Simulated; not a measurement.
# Lattice dynamics of F-terminated Sn(111) slab, 1 bilayer

Aim: the vibrations of F-terminated Sn(111) slab, 1 bilayer, their spectra, and whether the structure is stable.

Method: DFT PBE, scalar-relativistic, plane waves, PAW.

Report form: the programs' logs are mostly left out.

## (1) The structure

The cell holds 4 atoms: 2 F and 2 Sn. Its edges and angles: a = 4.589 Å, b = 4.589 Å, c = 17.837 Å, α = 90.0°, β = 90.0°, γ = 120.0°. Vacuum lies along c.

Coordinates:

```cif
data_structure
_symmetry_space_group_name_H-M 'P 1'
_symmetry_Int_Tables_number 1
_cell_length_a 4.5891
_cell_length_b 4.5891
_cell_length_c 17.8367
_cell_angle_alpha 90.000
_cell_angle_beta 90.000
_cell_angle_gamma 120.000
_cell_volume 325.32
loop_
_atom_site_label
_atom_site_type_symbol
_atom_site_fract_x
_atom_site_fract_y
_atom_site_fract_z
_atom_site_occupancy
F1 F 0.00000 0.00000 0.36442 1
F2 F 0.33333 0.66667 0.63558 1
Sn3 Sn 0.00000 0.00000 0.47374 1
Sn4 Sn 0.33333 0.66667 0.52626 1
```

## (2) Bringing the structure to rest, smearing width 0.01 eV

The cell and atoms are relaxed, since residual forces and stress would shift the frequencies.

The program solves this slab on a cell height of its own, 33.5 Å, in place of the one typed.

Contents of input.yaml:

```yaml
crystal:
  lattice:
    - [4.58912, 0.0, 0.0]
    - [-2.29456, 3.9743, 0.0]
    - [0.0, 0.0, 17.83675]
  atoms:
    - { symbol: F, position: [0.0, 0.0, 0.364416] }
    - { symbol: F, position: [0.333333, 0.666667, 0.635584] }
    - { symbol: Sn, position: [0.0, 0.0, 0.473741] }
    - { symbol: Sn, position: [0.333333, 0.666667, 0.526259] }
  periodic: [true, true, false]
kpoints:
  mp_grid: { grid: [9, 9, 1] }
hamiltonian:
  xc: pbe
scf:
  occupations: { method: gaussian, width: 0.01 }
output:
  forces: true
  stress: true
  eigenvalues: true
  write_density: true
  write_potential: true
  elf: true
  volumetric_format: npy
relax:
  adjacent_minimum: "off"
  f_tol: 0.005
  max_steps: 80
  cell: { stress_2d_tol: 0.02 }
```

Run with:

```console
dft run input.yaml --threads 8 --pin off --max-ram 14336MiB --backend cpu --events-out ev --progress --plain --runs-dir out
```

It took 30 s on 8 threads of Arm Neoverse V2, shared host; peak memory 1.5 GiB; 3.6 min of CPU time.

The steps of the relaxation:

| step | energy less that of the first step (eV) | largest force component (eV/Å) | volume (Å³) |
| --- | --- | --- | --- |
| 1 | 0.0000 | 0.4698 | 610.51 |
| 2 | -0.1709 | 0.1886 | 643.83 |
| 3 | -0.2812 | 0.1517 | 693.38 |
| 4 | -0.2855 | 0.0381 | 698.79 |
| 5 | -0.2854 | 0.0092 | 699.83 |
| 6 | -0.2854 | 0.0002 | 699.86 |
| 7* | -0.3568 | 0.0026 | 699.86 |
| 8 | -0.3659 | 0.0149 | 718.35 |
| 9 | -0.3636 | 0.0055 | 730.59 |
| 10 | -0.3642 | 0.0006 | 729.08 |
| 11* | -0.3747 | 0.0010 | 729.08 |
| 12 | -0.3743 | 0.0012 | 731.08 |
| 13* | -0.3748 | 0.0013 | 731.08 |

Relaxation steps marked * repeat the geometry before them on a plane-wave basis chosen anew for their cell, so energy and pressure can jump there.

The run keeps the 12 symmetry operations that it works with, so distortions that break them were not tested.

| cell as run | before | after | change |
| --- | --- | --- | --- |
| a (Å) | 4.589 | 5.022 | +9.4 % |
| b (Å) | 4.589 | 5.022 | +9.4 % |

The atoms that moved most (Å, along periodic axes as changes of fractional coordinates times the final cell, across vacuum about the mean position):

| atom | dx | dy | dz | length |
| --- | --- | --- | --- | --- |
| Sn3 | 0.000 | 0.000 | 0.204 | 0.204 |
| Sn4 | 0.000 | 0.000 | -0.204 | 0.204 |
| F2 | 0.000 | 0.000 | -0.191 | 0.191 |
| F1 | 0.000 | 0.000 | 0.191 | 0.191 |

Final coordinates:

```xyz
4
Lattice="5.0219 0.0000 0.0000 -2.5109 4.3491 0.0000 0.0000 0.0000 33.4735" Properties=species:S:1:pos:R:3
F     0.0000    0.0000    6.6908
F     0.0000    2.8994   11.1459
Sn    0.0000    0.0000    8.6540
Sn    0.0000    2.8994    9.1827
```

Numbers from this step:

```yaml
gap_on_the_k_mesh: 0 eV
area_per_atom: 5.46 Å²
```

Electrostatic potential energy in the ac plane at fractional y = 0.667, with atoms of F and Sn within 0.2 Å of it. With pseudopotentials it is smooth inside the atoms' cores, unlike the true potential.

Values in eV, 24 rows by 14 columns, each cell a mean:
```
  0   0   0   0   0   0   0   0   0   0   0   0   0   0
  0   0   0   0   0   0   0   0   0   0   0   0   0   0
  0   0   0   0   0   0   0   0   0   0   0   0   0   0
  0   0   0   0   0   0   0   0   0   0   0   0   0   0
  0   0   0   0   0   0   0   0   0   0   0   0   0   0
  0   0   0   0   0   0   0   0   0   0   0   0   0   0
  0   0   0   0   0   0   0   0   0   0   0   0   0   0
  0   0   0   0   0   0   0   0   0   0   0   0   0   0
  0   0   0   0   0   0   0   0   0   0   0   0   0   0
  0   0   0   0   0   0   0   0   0   0   0   0   0   0
  0   0   0   0   0   0   0   0   0   0   0   0   0   0
  0   0   0   0   0   0   0   0   0   0   0   0   0   0
  0   0   0   0   0   0   0   0   0   0   0   0   0   0
  0   0   0   0   0   0   0   0   0   0   0   0   0   0
  0   0   0   0   0   0   0   0   0   0   0   0   0   0
  0   0  -1  -5  -7  -7  -5   0   0   0  -1  -1  -1  -1
 -3  -4  -7 -10 -12 -12 -10  -6  -4  -3  -3  -3  -3  -3
 -6  -9 -11  -8  -3  -3  -9 -11  -9  -6  -6  -6  -6  -6
 -3  -4  -4  -6  -6  -6  -6  -4  -3  -3  -3  -4  -4  -3
 -1  -1  -1  -1  -1  -1  -1  -1  -1   0   0   0   0   0
  0   0   0   0   0   0   0   0   0   0   0   0   0   0
  0   0   0   0   0   0   0   0   0   0   0   0   0   0
  0   0   0   0   0   0   0   0   0   0   0   0   0   0
  0   0   0   0   0   0   0   0   0   0   0   0   0   0
```
Columns run along a (5.0 Å; values clipped at the 3rd and 97th percentile), rows up along c (33.5 Å). Atoms in or near the plane, at fractional coordinates: F at (0.33, 0.33), Sn at (0.33, 0.27).

Valence density in the ac plane at fractional y = 0.667, with atoms of F and Sn within 0.2 Å of it. It is the smooth field of the valence electrons, not physical close to the nuclei.

Ten steps, logarithmic in the rise over the least value, from '_' (0.00 × 1e0 e/Å³) to '@' (7.44 × 1e0 e/Å³), each cell a mean:
```
____________________________
____________________________
____________________________
____________________________
____________________________
____________________________
____________________________
____________________________
____________________________
____________________________
____________________________
____________________________
____________________________
____________________________
____________________________
____--**%%%%++::____________
__..--**%%%%++--..__________
::--++%%@@@@##==::::........
____....::::....____________
____________________________
____________________________
____________________________
____________________________
____________________________
```
Columns run along a (5.0 Å), rows up along c (33.5 Å). Atoms in or near the plane, at fractional coordinates: F at (0.33, 0.33), Sn at (0.33, 0.27).

ELF in the ac plane at fractional y = 0.667, with atoms of F and Sn within 0.2 Å of it. It is the smooth field of the valence electrons, not physical close to the nuclei.

Ten even steps from '_' (0.00) to '@' (0.63), each cell a mean:
```
____________________________
____________________________
____________________________
____________________________
____________________________
____________________________
____________________________
____________________________
____________________________
____________________________
____________________________
____________________________
____________________________
____________________________
____________________________
..--##@@@@@@@@**--__________
..::++########==::..........
%%##++--....--++##%%##****##
::::--========--::::........
____________________..::::..
____________________________
____________________________
____________________________
____________________________
```
Columns run along a (5.0 Å), rows up along c (33.5 Å). Atoms in or near the plane, at fractional coordinates: F at (0.33, 0.33), Sn at (0.33, 0.27).

## (3) Bringing the structure to rest, smearing width 0.1 eV

The relaxation is repeated from its end, on the mesh and smearing that suit the cell and gap now reached.

input.yaml, the sections that differ from step 2:

```yaml
crystal:
  lattice:
    - [5.021884046, 0.0, 0.0]
    - [-2.510942023, 4.3490791587, 0.0]
    - [0.0, 0.0, 33.473511648]
  atoms:
    - { symbol: F, position: [0.0, 0.0, 0.1998837279] }
    - { symbol: F, position: [0.3333333333, 0.6666666667, 0.3329779027] }
    - { symbol: Sn, position: [0.0, 0.0, 0.2585330152] }
    - { symbol: Sn, position: [0.3333333333, 0.6666666667, 0.2743286154] }
  periodic: [true, true, false]
scf:
  occupations: { method: gaussian, width: 0.1 }
output:
  forces: true
  stress: true
  eigenvalues: true
# kpoints, hamiltonian, relax: as in step 2
```

Elapsed: 6.7 s, on 8 threads; peak memory 1.5 GiB.

Little changed from the start: no atom moved by 0.005 Å and no cell edge by 0.1 %.

## (4) Tight relaxation

Phonons need a cell at rest on their own settings, so the relaxation is repeated with tight tolerances on forces and stress on the k mesh and occupations of the first response run.

input.yaml, the sections that differ from step 3:

```yaml
kpoints:
  mp_grid: { grid: [10, 10, 1] }
scf:
  occupations: { method: methfessel_paxton, width: 0.15 }
output:
  forces: true
  stress: true
  eigenvalues: true
  write_density: true
  write_potential: true
  elf: true
  volumetric_format: npy
relax:
  adjacent_minimum: "off"
  f_tol: 0.001
  max_steps: 60
  cell: { stress_2d_tol: 0.002 }
# crystal, hamiltonian: as in step 3
```

Wall time 14 s (8 threads); peak memory 1.6 GiB; 1.8 min of CPU time.

Little changed from the start: no atom moved by 0.005 Å and no cell edge by 0.1 %.

ELF in the ac plane at fractional y = 0.667, with atoms of F and Sn within 0.2 Å of it. It is the smooth field of the valence electrons, not physical close to the nuclei.

Ten even steps from '0' (0.00) to '9' (0.63), each cell a mean:
```
00000000000000
00000000000000
00000000000000
00000000000000
00000000000000
00000000000000
00000000000000
00000000000000
00000000000000
00000000000000
00000000000000
00000000000000
00000000000000
00000000000000
00000000000000
13799996300000
12577774211111
87531135787667
22344443221111
00000000001221
00000000000000
00000000000000
00000000000000
00000000000000
```
Columns run along a (5.0 Å), rows up along c (33.5 Å). Atoms in or near the plane, at fractional coordinates: F at (0.33, 0.33), Sn at (0.33, 0.27).

Valence density in the ac plane at fractional y = 0.667, with atoms of F and Sn within 0.2 Å of it. It is the smooth field of the valence electrons, not physical close to the nuclei.

Ten steps, logarithmic in the rise over the least value, from '0' (0.00 × 1e0 e/Å³) to '9' (7.44 × 1e0 e/Å³), each cell a mean:
```
00000000000000
00000000000000
00000000000000
00000000000000
00000000000000
00000000000000
00000000000000
00000000000000
00000000000000
00000000000000
00000000000000
00000000000000
00000000000000
00000000000000
00000000000000
00368852000000
01368853100000
23589974221111
00112211000000
00000000000000
00000000000000
00000000000000
00000000000000
00000000000000
```
Columns run along a (5.0 Å), rows up along c (33.5 Å). Atoms in or near the plane, at fractional coordinates: F at (0.33, 0.33), Sn at (0.33, 0.27).

Electrostatic potential energy in the ac plane at fractional y = 0.667, with atoms of F and Sn within 0.2 Å of it. With pseudopotentials it is smooth inside the atoms' cores, unlike the true potential.

Values in eV, 24 rows by 14 columns, each cell a mean:
```
  0   0   0   0   0   0   0   0   0   0   0   0   0   0
  0   0   0   0   0   0   0   0   0   0   0   0   0   0
  0   0   0   0   0   0   0   0   0   0   0   0   0   0
  0   0   0   0   0   0   0   0   0   0   0   0   0   0
  0   0   0   0   0   0   0   0   0   0   0   0   0   0
  0   0   0   0   0   0   0   0   0   0   0   0   0   0
  0   0   0   0   0   0   0   0   0   0   0   0   0   0
  0   0   0   0   0   0   0   0   0   0   0   0   0   0
  0   0   0   0   0   0   0   0   0   0   0   0   0   0
  0   0   0   0   0   0   0   0   0   0   0   0   0   0
  0   0   0   0   0   0   0   0   0   0   0   0   0   0
  0   0   0   0   0   0   0   0   0   0   0   0   0   0
  0   0   0   0   0   0   0   0   0   0   0   0   0   0
  0   0   0   0   0   0   0   0   0   0   0   0   0   0
  0   0   0   0   0   0   0   0   0   0   0   0   0   0
  0   0  -1  -5  -7  -7  -5   0   0   0  -1  -1  -1  -1
 -3  -4  -7 -10 -11 -11 -10  -6  -4  -3  -3  -3  -3  -3
 -6  -9 -11  -8  -3  -3  -9 -11  -9  -6  -6  -6  -6  -6
 -3  -4  -4  -6  -6  -6  -6  -4  -3  -3  -3  -4  -4  -3
 -1  -1  -1  -1  -1  -1  -1  -1  -1   0   0   0   0   0
  0   0   0   0   0   0   0   0   0   0   0   0   0   0
  0   0   0   0   0   0   0   0   0   0   0   0   0   0
  0   0   0   0   0   0   0   0   0   0   0   0   0   0
  0   0   0   0   0   0   0   0   0   0   0   0   0   0
```
Columns run along a (5.0 Å; values clipped at the 3rd and 97th percentile), rows up along c (33.5 Å). Atoms in or near the plane, at fractional coordinates: F at (0.33, 0.33), Sn at (0.33, 0.27).

The largest force component left is 0.097 meV/Å, within the tolerances set.

## (5) Modes at Γ

The zone centre comes first: it holds the modes that light can see, as far as symmetry allows. No field response is asked, since the mesh shows no gap.

input.yaml, the sections that differ from step 4:

```yaml
crystal:
  lattice:
    - [5.0217518774, 0.0, 0.0]
    - [-2.5108759387, 4.3489646974, 0.0]
    - [0.0, 0.0, 33.473511648]
  atoms:
    - { symbol: F, position: [0.0, 0.0, 0.1998743307] }
    - { symbol: F, position: [0.3333333333, 0.6666666667, 0.3329872999] }
    - { symbol: Sn, position: [0.0, 0.0, 0.2585217496] }
    - { symbol: Sn, position: [0.3333333333, 0.6666666667, 0.274339881] }
  periodic: [true, true, false]
output:
  eigenvalues: true
phonons:
  method: dfpt
# kpoints, hamiltonian, scf: as in step 4
# relax: removed
```

Elapsed: 85 s, on 8 threads; peak memory 3 GiB.

This step gave:

| Item | Value |
| --- | --- |
| sum-rule residual before enforcement | 9.83e-4 eV/Å² |
| point group | -3m |
| highest optical mode at the zone centre (no LO-TO term) | 580.0 cm⁻¹ |
| lowest optical zone-centre mode | 53.22 cm⁻¹ |

Patterns of degenerate modes are one choice out of their space. Modes at Γ, with each element's share of the kinetic energy:

| mode | frequency (cm⁻¹) | symmetry | F % | Sn % |
| --- | --- | --- | --- | --- |
| 1 | 0.0 | acoustic | 14 | 86 |
| 2 | 0.0 | acoustic | 14 | 86 |
| 3 | 0.0 | acoustic | 14 | 86 |
| 4 | 53.2 | Eu | 86 | 14 |
| 5 | 53.2 | Eu | 86 | 14 |
| 6 | 83.5 | Eg | 93 | 7 |
| 7 | 83.5 | Eg | 93 | 7 |
| 8 | 94.1 | A1g | 13 | 87 |
| 9 | 162.8 | Eg | 7 | 93 |
| 10 | 162.8 | Eg | 7 | 93 |
| 11 | 566.8 | A1g | 87 | 13 |
| 12 | 580.0 | A2u | 86 | 14 |

Displacements in mode 4 (53.2 cm⁻¹), the largest set to 1:
```
F1   0.08  1.00  0.00
F2   0.08  1.00  0.00
Sn3 -0.01 -0.16  0.00
Sn4 -0.01 -0.16  0.00
```

Displacements in mode 11 (566.8 cm⁻¹), the largest set to 1:
```
F1   0.00  0.00 -1.00
F2   0.00  0.00  1.00
Sn3  0.00  0.00  0.15
Sn4  0.00  0.00 -0.15
```

Before it was imposed, the acoustic sum rule was missed by 9.8e-4 eV/Å². Small misses are needed for a sound result but don't prove that mesh and cutoff are converged. The lowest optical mode is real, 53.2 cm⁻¹.

## (6) Response at finite wavevector

Stability and thermal properties need the whole zone. Linear response on a 2×2×1 q mesh gives force constants as far as a supercell of that size would.

input.yaml: that of step 5 with these lines changed.

```diff
@@ -21 +21,10 @@
   method: dfpt
+  qmesh: [2, 2, 1]
+  temperatures: { t_max: 1000, t_step: 50 }
+  qpath:
+    path:
+      - [0.0, 0.0, 0.0]
+      - [0.5, 0.0, 0.0]
+      - [0.33333333, 0.33333333, 0.0]
+      - [0.0, 0.0, 0.0]
+    npoints: 10
```

Wall time 3 min (8 threads); peak memory 3 GiB.

This step gave:

```
sum-rule residual before enforcement                    : 9.64e-4 eV/Å²
lowest frequency on the path                            : -15.99 cm⁻¹
highest frequency on the path or at a solved wavevector : 580.0 cm⁻¹
lowest mode on the q mesh (acoustic modes at Γ apart)   : 16.73 cm⁻¹
```

Frequencies (cm⁻¹) solved at each irreducible wavevector; negative means imaginary. Frequencies by wavevector, by row:

| q in reciprocal lattice units | star | mode 1 | mode 2 | mode 3 | mode 4 | mode 10 | mode 11 | mode 12 |
| --- | --- | --- | --- | --- | --- | --- | --- | --- |
| 0 0 0 | 1 | 0 | 0 | 0 | 53.2 | 162.8 | 566.8 | 580 |
| 0 -0.5 0 | 3 | 16.7 | 23.5 | 33.9 | 52.4 | 175.2 | 551.6 | 554.4 |

Interpolated from a 2×2×1 q mesh. The phonon branches at the labelled points (cm⁻¹):

| point | branch 1 | branch 2 | branch 3 | branch 4 | branch 9 | branch 10 | branch 11 | branch 12 |
| --- | --- | --- | --- | --- | --- | --- | --- | --- |
| Γ | 0 | 0 | 0 | 53 | 163 | 163 | 567 | 580 |
| halfway | -16 | 17 | 40 | 53 | 163 | 169 | 559 | 568 |
| M | 17 | 24 | 34 | 52 | 149 | 175 | 552 | 554 |
| halfway | 15 | 29 | 37 | 66 | 146 | 176 | 551 | 553 |
| K | 20 | 20 | 44 | 79 | 136 | 177 | 550 | 550 |
| halfway | -16 | 27 | 40 | 58 | 162 | 171 | 557 | 565 |
| Γ | 0 | 0 | 0 | 53 | 163 | 163 | 567 | 580 |

The phonon density of states has structure finer than the step of the table below, so its rows give means over 20 cm⁻¹, whole bins alone (the curve runs from -17.5 to 582 cm⁻¹). Peaks (cm⁻¹: height): -12.5: 0.0595, 37.5: 0.116, 52.5: 0.0904, 92.5: 0.306, 162.5: 0.0926, 172.5: 0.0927, 552.5: 0.169.

Tetrahedra on a 14×14×1 mesh, mean over bins of 5 cm-1. Interpolated from a 2×2×1 q mesh. Phonon density of states against wavenumber; means over each step:

| wavenumber (cm⁻¹) | phonon density of states (1/cm⁻¹/cell) |
| --- | --- |
| 0 | 0.0230 |
| 20 | 0.0501 |
| 40 | 0.0626 |
| 60 | 0.0448 |
| 80 | 0.0784 |
| 100 | 0.0951 |
| 120 | 0.0220 |
| 140 | 0.0153 |
| 160 | 0.0553 |
| 180 | 0.0334 |
| 200 | 0 |
| 220 | 0 |
| 240 | 0 |
| 260 | 0 |
| 280 | 0 |
| 300 | 0 |
| 320 | 0 |
| 340 | 0 |
| 360 | 0 |
| 380 | 0 |
| 400 | 0 |
| 420 | 0 |
| 440 | 0 |
| 460 | 0 |
| 480 | 0 |
| 500 | 0 |
| 520 | 0 |
| 540 | 0.0120 |
| 560 | 0.0784 |

The partial phonon density of states has structure finer than the step of the table below, so its rows give means over 20 cm⁻¹, whole bins alone (the curve runs from -26.2 to 607 cm⁻¹). Peaks (cm⁻¹: height): F 37.6: 0.0410, 53.5: 0.0480, 89.4: 0.133, 555.6: 0.0927; Sn -14.2: 0.0331, 33.6: 0.0438, 93.4: 0.0749, 125.2: 0.0201, 173.1: 0.0662, 555.6: 0.0136.

Phonopy on the run's constants, 13x13x1 mesh, Gaussian sigma 4.5 cm-1. Interpolated from a 2×2×1 q mesh. Partial phonon density of states against wavenumber; means over each step; values in 1/cm⁻¹/cell:

| wavenumber (cm⁻¹) | F | Sn |
| --- | --- | --- |
| 0 | 0.00506 | 0.0162 |
| 20 | 0.0146 | 0.0369 |
| 40 | 0.0326 | 0.0301 |
| 60 | 0.0316 | 0.0123 |
| 80 | 0.0520 | 0.0271 |
| 100 | 0.0576 | 0.0371 |
| 120 | 0.00463 | 0.0156 |
| 140 | 0.00253 | 0.0151 |
| 160 | 0.00504 | 0.0491 |
| 180 | 0.00242 | 0.0314 |
| 200 | 3.0e-6 | 3.6e-5 |
| 220 | 0 | 0 |
| 240 | 0 | 0 |
| 260 | 0 | 0 |
| 280 | 0 | 0 |
| 300 | 0 | 0 |
| 320 | 0 | 0 |
| 340 | 0 | 0 |
| 360 | 0 | 0 |
| 380 | 0 | 0 |
| 400 | 0 | 0 |
| 420 | 0 | 0 |
| 440 | 0 | 0 |
| 460 | 0 | 0 |
| 480 | 0 | 0 |
| 500 | 0 | 0 |
| 520 | 0 | 0 |
| 540 | 0.0150 | 0.00218 |
| 560 | 0.0627 | 0.00925 |
| 580 | 0.00932 | 0.00146 |

Symmetry leaves 2 wavevectors to solve. The lowest mode among them, the acoustic zeros apart, lies at q = (0, -0.5, 0) and is real, 16.7 cm⁻¹. Between them the interpolated path dips to 16i cm⁻¹.

## (7) Summary of results

```json
{
  "space group after relaxation (within 0.01 Å)": "P-3m1",
  "area per atom": "5.46 Å²",
  "electronic character": "no gap on this mesh",
  "highest optical mode at the zone centre (no LO-TO term)": "580 cm⁻¹",
  "lowest optical zone-centre mode": "53.2 cm⁻¹",
  "lowest mode on the q mesh (acoustic modes at Γ apart)": "16.7 cm⁻¹",
  "highest frequency on the path or at a solved wavevector": "580 cm⁻¹",
  "imaginary modes on the 2×2×1 q mesh": "none"
}
```

In words: No mode is imaginary at the 2 irreducible wavevectors solved, but between them the interpolated path dips to 16.0i cm⁻¹, so stability is not settled. The optical modes at Γ span 53 to 580 cm⁻¹. The highest mode in this list at Γ, 580.0 cm⁻¹, is mostly motion of F (86 % of the kinetic energy). The interpolated path dips to 16i cm⁻¹ between the solved wavevectors, which may come from the interpolation; a denser q mesh would tell. With no gap, or one that is small against the smearing, the frequencies hang on the k mesh and the smearing, most of all near Kohn anomalies. In a sheet or slab the interpolated bending branch near Γ is rough, since the rotational sum rule isn't imposed. A semilocal functional can close a gap that the real compound would have, so the metallic treatment may be an artefact of the level. Spin-orbit coupling is left out, which can matter for the heavy elements here. A phonon run warned that its eigensolver left some bands unconverged in a pass. The starting cell was built on a prototype and not taken from a measurement. These are harmonic frequencies at zero temperature: anharmonic shifts, linewidths and thermal expansion are left out.

[Logs are printed without paths, hosts, clocks, repeated set-up lines and the standing remarks that a program may print on its own settings, such as how far it seeks lower states.]

[Hosts, paths, dates, database ids (printed as entryN), source tags and the programs' standing remarks are cut or masked in the printed files.]
